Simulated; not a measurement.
# A thicker film of Li2O (111) from two thinner ones

In a field along its normal an insulating film takes a dipole p. Written as a length, p/(ε₀AE), it should grow by 1 − 1/ε for each ångström added.

**Method.** Plane waves with PAW datasets (the program's set soft_2), PBEsol; antifluorite films relaxed at a bulk in-plane lattice constant near the measured one, then held in weak fields of both signs with a dipole correction (A is the cell's area, E the outer field).

| run | distance between the outer atoms (Å) | p/(ε₀AE) (Å) |
| --- | --- | --- |
| 2 units | 3.875 | 4.706 |
| 3 units | 6.507 | 6.445 |
| 5 units | 11.770 | ? |

Q: Estimate the withheld value from the rows shown.

Two rows fix a line: slope = (6.445 − 4.706) / (6.507 − 3.875) = 0.6607, intercept 2.1458. That slope means ε = 1/(1 − 0.6607) = 2.95. At 11.770 it gives 0.6607 × 11.770 + 2.1458 = 9.922 Å, beyond the rows fitted. Rounding of the rows alone allows about ±0.004 Å there; two rows can't show whether the line holds.

The run itself gives 9.916 Å: a miss of −0.006 Å, or 0.1 % of the value. The length is met to within 1 %, though ε is more sensitive than the length: the two thickest films give ε = 2.94.

**Limits.** This is the electronic response alone. A unit is one step of the cut along the normal (a plane, a pair of planes or a cell), and the layers relax along it, away from their bulk spacing where the functional's lattice constant differs from the one held.

Measured cost of this study's runs, whether or not they are used above (PBEsol, Li2O, k-mesh 12×12×1, cutoff 420 eV), all on 4 threads of Arm Neoverse N1, shared host:

| run | atoms | runs | wall time |
| --- | --- | --- | --- |
| relaxation of atoms | 6 | 3 | 10 to 22 s each |
| SCF | 6 | 2 | 5 s each |
| relaxation of atoms | 9 | 3 | 15 to 30 s each |
| SCF | 9 | 2 | 8.3 s each |
| relaxation of atoms and DOS | 15 | 1 | 88 s |
| SCF | 15 | 2 | 19 s each |
| relaxation of atoms | 15 | 2 | 37 to 38 s each |
